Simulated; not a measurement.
# RbPt (built on the sites of a database entry of LiPt): from the cell to its phonons, part 2 of 2

Task: relax RbPt (built on the sites of a database entry of LiPt), then find its harmonic phonons.

DFT PBEsol, scalar-relativistic, plane waves, PAW.

So far. Step 4 (Tight relaxation): The forces vanish by symmetry and the pressure is 0.002 GPa, within the tolerances set. The cell now holds 21.74 Å³/atom. The relaxed cell has a = 3.042, c = 5.426 Å (conventional setting).

The structure was built from a prototype and need not be the compound's stable phase.

### 5. Modes at Γ

The zone centre comes first: it holds the modes that light can see, as far as symmetry allows. No field response is asked, since the mesh shows no gap.

Contents of input.yaml:

```yaml
crystal:
  lattice:
    - [3.0415158778, 0.0, 0.0]
    - [-1.5207579389, 2.6340300162, 0.0]
    - [0.0, 0.0, 5.4261023102]
  atoms:
    - { symbol: Rb, position: [0.0, 0.0, 0.5] }
    - { symbol: Pt, position: [0.6666666667, 0.3333333333, 0.0] }
kpoints:
  mp_grid: { grid: [15, 15, 8] }
hamiltonian:
  xc: pbesol
scf:
  occupations: { method: methfessel_paxton, width: 0.2 }
output:
  eigenvalues: true
phonons:
  method: dfpt
```

On the command line:

```
$ dft run input.yaml --threads 8 --pin off --max-ram 14336MiB --backend cpu --events-out ev --progress --plain --runs-dir out
```

Numbers of over 12 decimals in the logs are rounded to 6 here.

What it wrote:

```text
zone centre: on kpoints.mp_grid the ground state, and the responses unless they are solved on pairs of k-points, stand on 320 of the mesh's 1800 k-points, reduced under 4 symmetry operations, with k and −k counted as one. Each operation leaves every solved displacement unchanged or reverses it
[...]
Crystal: 2 atoms, lattice volume = 43.471 Å³
Basis set: ecut = 420 eV, 859 PW (Γ), exchange–correlation on 48×48×80 points (8 copies of the dense FFT grid, shifted against one another)
Bands: 18, of which v1, the nominal top of the filled ones, is band 14 counted from 1 (13 counted from 0)
Symmetry: 12 space group operations
k-points: 320 of 1800 (irreducible under 4 space group operations, time reversal used)
[...]
SCF iter   1: F=—  HF=-15599.773158 eV  |F-HF|=—  |Δ(HF+E_count)|=         —  Δρ=4.88e-3  dr2=5.23e-3  ethr=1.77e-3  ⟨swp⟩=5.6  Hψ=30040  notcnv=0
[...]
SCF iter  11: F=-15599.772865 eV  HF=-15599.772865 eV  |F-HF|=5.46e-12  |Δ(HF+E_count)|=    0.00e0  S|Δr|=    0.00e0  Δρ=8.21e-8  dr2=3.33e-12  ethr=1.00e-12  ⟨swp⟩=7.1  Hψ=26902  notcnv=0
SCF 1 converged in 11 iterations: F = -15599.772865 eV  dr2 = 3.33e-12
[...]
DFPT response loops at Γ: preconditioner auto → Kerker (q_TF=auto, 2.520 Å⁻¹) (partly filled bands, converged f_vac=0.000); β = 1.00, the filter's whole step (`scf.mixing.beta` (0.50) is not read by the response loops under this deck's `scf.mixing.preconditioner`; to damp them name `kerker` or `kerker_dos`, under which they read `scf.mixing.beta`, and type it under 1.00, their step now; both keys bind the ground state too); Broyden in place of MSR1
SCF converged after 11 iterations
[...]
Free energy (F): -15599.772865 eV
[...]
Internal energy: -15599.767923 eV  (E = F + TS)
E sigma→0 (E₀):  -15599.771630 eV
Entropy (-TS):   -0.004942 eV (-2.471 meV/atom)
Fermi energy:    13.993796 eV
[...]
--- Band table (eV; the first three rows and the last of 320) ---
  k-point 0: bands = [... 10 lower, 11.7515, 11.7515, 12.9783, 12.9783, 15.9231, 16.8307, 19.7450, 19.7450]
  k-point 1: bands = [... 10 lower, 11.7484, 11.7484, 12.9785, 12.9785, 15.6502, 16.7118, 19.7707, 19.7707]
  k-point 2: bands = [... 10 lower, 11.7410, 11.7410, 12.9787, 12.9787, 14.8507, 16.5608, 19.8355, 19.8355]
  k-point 319: bands = [... 10 lower, 11.4468, 11.7500, 12.2333, 14.8592, 17.1458, 18.3321, 18.8282, 19.5220]
--- Phonons (Γ-DFPT): 4 representative perturbations + reference, on 320 of 1800 k-points (Σ response iterations 12) ---
  k mesh reduced under 4 symmetry operations, with k and −k counted as one. Each operation leaves every solved displacement unchanged or reverses it
  ASR residual: 9.884e-5 → 0.000e0 eV/Å²; symmetrization residual: 3.315e-5 eV/Å²
  ASR residual per site (eV/Å²): 9.88e-5 5.77e-5
  Γ frequencies (cm⁻¹): 0.00 0.00 0.00 36.09 36.09 133.08
  non-analytic LO–TO correction: not included (Born effective charges unavailable; polar crystals: no LO–TO splitting at Γ)
```

Elapsed: 8.7 s, on 8 threads of Intel Xeon 6975P-C (Granite Rapids), shared host; peak memory 0.97 GiB.

Numbers from this step:

* sum-rule residual before enforcement: 9.88e-5 eV/Å²
* point group: -6m2
* highest optical mode at the zone centre (no LO-TO term): 133.1 cm⁻¹
* lowest optical zone-centre mode: 36.09 cm⁻¹

Patterns of degenerate modes are one choice out of their space. Modes at Γ, with each element's share of the kinetic energy:

| mode | frequency (cm⁻¹) | symmetry | Rb % | Pt % |
| --- | --- | --- | --- | --- |
| 1 | 0.0 | acoustic | 30 | 70 |
| 2 | 0.0 | acoustic | 30 | 70 |
| 3 | 0.0 | acoustic | 30 | 70 |
| 4 | 36.1 | E' | 70 | 30 |
| 5 | 36.1 | E' | 70 | 30 |
| 6 | 133.1 | A2'' | 70 | 30 |

Displacements in mode 5 (36.1 cm⁻¹), the largest set to 1:
```
Rb1  0.00  1.00  0.00
Pt2  0.00 -0.44  0.00
```

Displacements in mode 6 (133.1 cm⁻¹), the largest set to 1:
```
Rb1  0.00  0.00  1.00
Pt2  0.00  0.00 -0.44
```

Before it was imposed, the acoustic sum rule was missed by 9.9e-5 eV/Å². Small misses are needed for a sound result but don't prove that mesh and cutoff are converged. The lowest optical mode is real, 36.1 cm⁻¹.

### 6. Phonons on a q mesh

Stability and thermal properties need the whole zone. Linear response on a 3×3×2 q mesh gives force constants as far as a supercell of that size would.

input.yaml, the sections that differ from step 5:

```yaml
phonons:
  method: dfpt
  qmesh: [3, 3, 2]
  temperatures: { t_max: 1000, t_step: 50 }
  qpath:
    path:
      - [[0.0, 0.0, 0.0], [0.5, 0.0, 0.0], [0.33333333, 0.33333333, 0.0], [0.0, 0.0, 0.0], [0.0, 0.0, 0.5], [0.5, 0.0, 0.5], [0.33333333, 0.33333333, 0.5], [0.0, 0.0, 0.5]]
      - [[0.5, 0.0, 0.5], [0.5, 0.0, 0.0]]
      - [[0.33333333, 0.33333333, 0.5], [0.33333333, 0.33333333, 0.0]]
    npoints: 10
# crystal, kpoints, hamiltonian, scf, output: as in step 5
```

What it wrote:

```text
[...]
Crystal: 2 atoms, lattice volume = 43.471 Å³
Basis set: ecut = 420 eV, 859 PW (Γ), exchange–correlation on 48×48×80 points (8 copies of the dense FFT grid, shifted against one another)
Bands: 18, of which v1, the nominal top of the filled ones, is band 14 counted from 1 (13 counted from 0)
Symmetry: 12 space group operations
k-points: 135 of 1800 (time reversal used)
[...]
SCF iter   1: F=—  HF=-15599.773188 eV  |F-HF|=—  |Δ(HF+E_count)|=         —  Δρ=4.88e-3  dr2=5.23e-3  ethr=1.77e-3  ⟨swp⟩=5.6  Hψ=12660  notcnv=0
[...]
SCF iter  11: F=-15599.772865 eV  HF=-15599.772865 eV  |F-HF|=3.64e-12  |Δ(HF+E_count)|=  3.64e-12  S|Δr|=    0.00e0  Δρ=8.24e-8  dr2=3.34e-12  ethr=1.00e-12  ⟨swp⟩=7.0  Hψ=11336  notcnv=0
SCF 1 converged in 11 iterations: F = -15599.772865 eV  dr2 = 3.34e-12
[...]
phonons: the bands overlap, so this run is a metal and interpolates without the dipole-dipole term. If the crystal is really an insulator or semiconductor, its LO-TO splitting is missing
NSCF: frozen V_eff on 135 k-points
WARN: eigensolver did not converge in 4 slots of this pass, the one above among them; of largest residual over every band (k=25): 1 band(s) unlocked (lowest unlocked band 17, counted from 0; max residual 1.23e-5 eV among the unlocked bands, 1.23e-5 eV over every band); of lowest unlocked band (k=25): band 17
[...]
DFPT response loops at q = (0, 0, 0) (fractional): preconditioner auto → Kerker (q_TF=auto, 2.520 Å⁻¹) (partly filled bands, converged f_vac=0.000); β = 1.00, the filter's whole step (`scf.mixing.beta` (0.50) is not read by the response loops under this deck's `scf.mixing.preconditioner`; to damp them name `kerker` or `kerker_dos`, under which they read `scf.mixing.beta`, and type it under 1.00, their step now; both keys bind the ground state too); Broyden in place of MSR1
[...]
SCF converged after 11 iterations
[...]
Free energy (F): -15599.772865 eV
[...]
Internal energy: -15599.767923 eV  (E = F + TS)
E sigma→0 (E₀):  -15599.771630 eV
Entropy (-TS):   -0.004942 eV (-2.471 meV/atom)
Fermi energy:    13.993796 eV
[...]
--- Band table (eV; the first three rows and the last of 135) ---
  k-point 0: bands = [... 10 lower, 11.7515, 11.7515, 12.9783, 12.9783, 15.9231, 16.8307, 19.7450, 19.7450]
  k-point 1: bands = [... 10 lower, 11.7484, 11.7484, 12.9785, 12.9785, 15.6502, 16.7118, 19.7707, 19.7707]
  k-point 2: bands = [... 10 lower, 11.7410, 11.7410, 12.9787, 12.9787, 14.8507, 16.5608, 19.8355, 19.8355]
  k-point 134: bands = [... 10 lower, 11.4124, 11.5349, 11.7112, 15.9784, 16.5352, 18.6569, 19.6492, 20.3659]
--- Phonons (Γ-DFPT): 4 representative perturbations + reference (Σ response iterations 12) ---
  ASR residual: 9.029e-5 → 0.000e0 eV/Å²; symmetrization residual: 3.561e-5 eV/Å²
  ASR residual per site (eV/Å²): 9.03e-5 2.26e-5
  Γ frequencies (cm⁻¹): 0.00 0.00 0.00 36.09 36.09 133.08
--- Phonons (arbitrary-q DFPT): 6 irreducible q on the 3×3×2 mesh ---
  q = [0.0000, 0.0000, 0.0000] (star 1, of the zone-centre solve; hermiticity 1.84e-5, symmetrization 2.29e-12): -0.00 -0.00 0.00 36.09 36.09 133.08
  q = [0.0000, 0.0000, -0.5000] (star 1, 4 solved perturbations in 910 linear systems a pass and spin channel, the states on 320 of 1800 k-point pairs; hermiticity 1.60e-12, symmetrization 1.68e-12): 19.62 19.62 32.02 32.02 93.13 121.29
  q = [0.0000, 0.3333, 0.0000] (star 6, 6 solved perturbations on 600 of 1800 k-point pairs; hermiticity 6.79e-6, symmetrization 1.28e-14): 19.98 23.71 37.60 94.58 113.27 180.72
[...]
sum rule: each row above includes the acoustic sum rule's correction from the zone centre's row sums; it moved no ω² by more than (0.54 cm⁻¹)²
  mesh force constants: q→R imaginary residual 1.74e-16; ASR residual 9.029e-5 → 0.000e0 eV/Å²; symmetrization residual 6.217e-15 eV/Å²
  interpolated dispersion: 93 rows × 6 modes
  density of states and harmonic sums: on the 24×24×12 q-mesh, interpolated from the force constants of a 3×3×2 supercell (no non-analytic term)
  largest difference from the sums on the solved wave vectors: F 8.31e-3 eV, S 1.05e-5 and C_V 5.37e-6 eV/K
  zero-point energy: 0.028970 eV/cell   skipped modes (ω ≤ 0): 389, of them read as no rigid motion or as one in doubt: 386 (9.692e-1 modes/cell left out, lowest -67.36 cm⁻¹)   left out of the sums: 1.62e-1 of the cell's modes: C_V's classical limit lies that fraction below 3 k_B per atom; for a crystal, a wire or a layer, F and S can be off by more, and a phonons.interpolated_qmesh denser along its periods is the remedy for the sampling
```

Elapsed: 56 s, on 8 threads; peak memory 1.4 GiB.

This step gave:

```
sum-rule residual before enforcement                    : 9.03e-5 eV/Å²
lowest frequency on the path                            : -67.36 cm⁻¹
highest frequency on the path or at a solved wavevector : 207.6 cm⁻¹
lowest mode on the q mesh (acoustic modes at Γ apart)   : -67.36 cm⁻¹
```

Frequencies (cm⁻¹) solved at each irreducible wavevector; negative means imaginary. Frequencies by wavevector, by row:

| q in reciprocal lattice units | star | mode 1 | mode 2 | mode 3 | mode 4 | mode 5 | mode 6 |
| --- | --- | --- | --- | --- | --- | --- | --- |
| 0 0 0 | 1 | 0 | 0 | 0 | 36.1 | 36.1 | 133.1 |
| 0 0 -0.5 | 1 | 19.6 | 19.6 | 32 | 32 | 93.1 | 121.3 |
| 0 0.3333 0 | 6 | 20 | 23.7 | 37.6 | 94.6 | 113.3 | 180.7 |
| 0 0.3333 -0.5 | 6 | -44.6 | 29.9 | 91.9 | 93.3 | 96.9 | 180.9 |
| 0.3333 0.3333 0 | 2 | -26 | -16.1 | 39 | 105.4 | 173.4 | 173.5 |
| 0.3333 0.3333 -0.5 | 2 | -67.4 | -20.8 | 79.7 | 98.3 | 172.4 | 176.4 |

Interpolated from a 3×3×2 q mesh. Phonon branches along the path, in cm⁻¹:

| point | branch 1 | branch 2 | branch 3 | branch 4 | branch 5 | branch 6 |
| --- | --- | --- | --- | --- | --- | --- |
| Γ | 0 | 0 | 0 | 36 | 36 | 133 |
| halfway | 23 | 23 | 32 | 80 | 120 | 149 |
| M | 9 | 20 | 40 | 106 | 107 | 208 |
| halfway | -18 | 12 | 40 | 106 | 133 | 198 |
| K | -26 | -16 | 39 | 105 | 173 | 174 |
| halfway | 16 | 27 | 35 | 98 | 116 | 159 |
| Γ | 0 | 0 | 0 | 36 | 36 | 133 |
| halfway | 13 | 13 | 34 | 34 | 60 | 130 |
| A | 20 | 20 | 32 | 32 | 93 | 121 |
| halfway | -28 | 30 | 78 | 95 | 102 | 149 |
| L | -60 | 27 | 85 | 100 | 104 | 208 |
| halfway | -63 | 11 | 82 | 97 | 134 | 199 |
| H | -67 | -21 | 80 | 98 | 172 | 176 |
| halfway | -36 | 28 | 88 | 98 | 104 | 160 |
| A | 20 | 20 | 32 | 32 | 93 | 121 |
| jump to L | -60 | 27 | 85 | 100 | 104 | 208 |
| halfway | -49 | 24 | 70 | 104 | 105 | 208 |
| M | 9 | 20 | 40 | 106 | 107 | 208 |
| jump to H | -67 | -21 | 80 | 98 | 172 | 176 |
| halfway | -56 | -24 | 68 | 102 | 173 | 175 |
| K | -26 | -16 | 39 | 105 | 173 | 174 |

The phonon branches as a text plot (rows in cm⁻¹):

```
    202 |      *****                     *****           ****
    190 |     *     *  **               *     *  **
    179 |            **  *                     **  *         ****
    167 |    *       *                 *       *             ***
    156 |           * *   *                   * *   *
    145 |              *                         *
    133 |***       *    *  * *****           *    *  *
    122 |   *     *       ***     *** *     *      *   **
    110 |    *************  *        **    *         **   ***   *
     99 |  *  **          *        **************** ** ****  ***
     87 |    *             *      *  * *******   **** *  *
     76 | * *                *   *            ***    * *  *  **
     64 |  *                *       * *               *    *   *
     53 | *                  ** *    *                 **
     41 |*   *************    **   **                   *   *   *
     30 |   *            ****   **** *******       ****  **
     19 |**********     * ****** ****       *     *    **  **
      7 |**     ** *   * *   ****    *       *
     -4 |         * *                            *    *
    -16 |          * ****             *       ***           **
    -27 |           ***                              *        ***
    -39 |                              *            *      *
    -50 |                               **         *           *
    -62 |                                 *********      **  **
         Γ       M   K         Γ   A       L   H        A|L M|H K
```

Tetrahedra on a 24×24×12 mesh, mean over bins of 5 cm-1. Interpolated from a 3×3×2 q mesh. Phonon density of states against wavenumber; read off at these points:

| wavenumber (cm⁻¹) | phonon density of states (1/cm⁻¹/cell) |
| --- | --- |
| -68 | 0.00158 |
| -62 | 0.0100 |
| -52 | 0.0171 |
| -48 | 0.0164 |
| -38 | 0.0148 |
| -32 | 0.0145 |
| -22 | 0.0182 |
| -18 | 0.0187 |
| -8 | 0.0101 |
| -2 | 0.00939 |
| 8 | 0.0144 |
| 12 | 0.0238 |
| 22 | 0.0659 |
| 28 | 0.0624 |
| 38 | 0.00937 |
| 42 | 0.0212 |
| 52 | 0.0183 |
| 58 | 0.0192 |
| 68 | 0.0232 |
| 72 | 0.0261 |
| 82 | 0.0365 |
| 88 | 0.0258 |
| 98 | 0.0529 |
| 102 | 0.0593 |
| 108 | 0.0655 |
| 112 | 0.0431 |
| 118 | 0.0354 |
| 128 | 0.0237 |
| 132 | 0.0149 |
| 142 | 0.0103 |
| 148 | 0.00977 |
| 158 | 0.00891 |
| 162 | 0.00888 |
| 172 | 0.00808 |
| 178 | 0.0102 |
| 188 | 0.0290 |
| 192 | 0.0222 |
| 202 | 0.0176 |
| 208 | 0.00758 |

The partial phonon density of states has structure finer than the step of the table below, so its rows give means over 10 cm⁻¹, whole bins alone (the curve runs from -77 to 223 cm⁻¹). Peaks (cm⁻¹: height): Pt -18.5: 0.0188, 25.0: 0.0725, 81.6: 0.0171, 106.2: 0.0389; Rb 49.5: 0.0171, 62.8: 0.0199, 72.2: 0.0212, 83.5: 0.0260, 108.1: 0.0309, 162.9: 0.0120, 187.4: 0.0275.

Phonopy on the run's constants, 21x21x11 mesh, Gaussian sigma 2.1 cm-1. Interpolated from a 3×3×2 q mesh. Partial phonon density of states against wavenumber; means over each step; values in 1/cm⁻¹/cell:

| wavenumber (cm⁻¹) | Pt | Rb |
| --- | --- | --- |
| -70 | 9.5e-4 | 5.5e-4 |
| -60 | 0.00903 | 0.00470 |
| -50 | 0.0116 | 0.00501 |
| -40 | 0.0113 | 0.00384 |
| -30 | 0.0128 | 0.00291 |
| -20 | 0.0171 | 0.00178 |
| -10 | 0.0119 | 7.5e-4 |
| 0 | 0.00530 | 4.1e-4 |
| 10 | 0.0181 | 0.00136 |
| 20 | 0.0490 | 0.00183 |
| 30 | 0.0328 | 0.00234 |
| 40 | 0.00431 | 0.00955 |
| 50 | 0.00744 | 0.0126 |
| 60 | 0.00772 | 0.0132 |
| 70 | 0.00961 | 0.0155 |
| 80 | 0.0119 | 0.0205 |
| 90 | 0.00985 | 0.0175 |
| 100 | 0.0311 | 0.0234 |
| 110 | 0.0259 | 0.0280 |
| 120 | 0.00807 | 0.0215 |
| 130 | 0.00290 | 0.0162 |
| 140 | 4.4e-4 | 0.00986 |
| 150 | 2.5e-4 | 0.00969 |
| 160 | 1.5e-4 | 0.00901 |
| 170 | 9.5e-5 | 0.00816 |
| 180 | 1.5e-4 | 0.0135 |
| 190 | 2.6e-4 | 0.0240 |
| 200 | 1.6e-4 | 0.0177 |
| 210 | 3.8e-5 | 0.00468 |

Second derivatives of the energy by pair, one row for each kind of neighbour of each atom listed. Each entry sums the pair over the periodic images of the supercell that the q mesh stands for, and in a polar crystal it holds the long-range dipole part too. Force constants by pair, by row:

| atom | neighbour | distance (Å) | third of the trace (eV/Å²) | along the pair's line (eV/Å²) |
| --- | --- | --- | --- | --- |
| Rb1 | itself | 0 | 4.877 | – |
| Rb1 | Rb | 3.042 | -0.5368 | -2.264 |
| Rb1 | Pt | 3.232 | -0.2843 | -1.067 |
| Rb1 | Pt | 4.438 | 0.0134 | 0.0669 |
| Rb1 | Rb | 5.268 | -0.0191 | -0.027 |
| Rb1 | Pt | 5.38 | 0.0242 | 0.0352 |
| Rb1 | Rb | 5.426 | -0.0407 | -0.1724 |
| Rb1 | Rb | 6.22 | -0.0141 | -0.0255 |
| Pt2 | itself | 0 | 2.47 | – |
| Pt2 | Pt | 3.042 | -0.0664 | 0.1172 |
| Pt2 | Rb | 3.232 | -0.2843 | -1.067 |
| Pt2 | Rb | 4.438 | 0.0134 | 0.0669 |
| Pt2 | Pt | 5.268 | -0.1012 | -0.1932 |
| Pt2 | Rb | 5.38 | 0.0242 | 0.0352 |
| Pt2 | Pt | 5.426 | -0.0945 | -0.3087 |
| Pt2 | Pt | 6.22 | -0.0455 | -0.102 |

Symmetry leaves 6 wavevectors to solve. The lowest mode among them, the acoustic zeros apart, lies at q = (0.333, 0.333, -0.5) and is imaginary, 67.4i cm⁻¹, so the energy falls along it.

### 7. Outcome

| Property | Result |
| --- | --- |
| space group after relaxation (within 0.01 Å) | P-6m2 |
| volume per atom | 21.7 Å³ |
| electronic character | no gap on this mesh |
| highest optical mode at the zone centre (no LO-TO term) | 133 cm⁻¹ |
| lowest optical zone-centre mode | 36.1 cm⁻¹ |
| lowest mode on the q mesh (acoustic modes at Γ apart) | -67.4 cm⁻¹ |
| highest frequency on the path or at a solved wavevector | 208 cm⁻¹ |
| imaginary modes on the 3×3×2 q mesh | yes |

What this shows: Modes are clearly imaginary (beyond 10i cm⁻¹) at 3 of the 6 irreducible wavevectors, most at q = (0.333, 0.333, -0.5) (67.4i cm⁻¹), so this structure is not a minimum of the energy. The optical modes at Γ span 36 to 133 cm⁻¹. The highest mode in this list at Γ, 133.1 cm⁻¹, has its largest share on Rb (70 % of the kinetic energy). With no gap, or one that is small against the smearing, the frequencies hang on the k mesh and the smearing, most of all near Kohn anomalies. The phonon runs are without spin polarisation, although the cell has an odd electron count. Spin-orbit coupling is left out, which can matter for the heavy elements here. A phonon run warned that its eigensolver left some bands unconverged in a pass. The starting cell was built on a prototype and not taken from a measurement, so the phase need not exist. These are harmonic frequencies at zero temperature: anharmonic shifts, linewidths and thermal expansion are left out.

[Logs are printed without paths, hosts, clocks, repeated set-up lines and the standing remarks that a program may print on its own settings, such as how far it seeks lower states.]

[Hosts, paths, dates, database ids (printed as entryN), source tags and the programs' standing remarks are cut or masked in the printed files.]
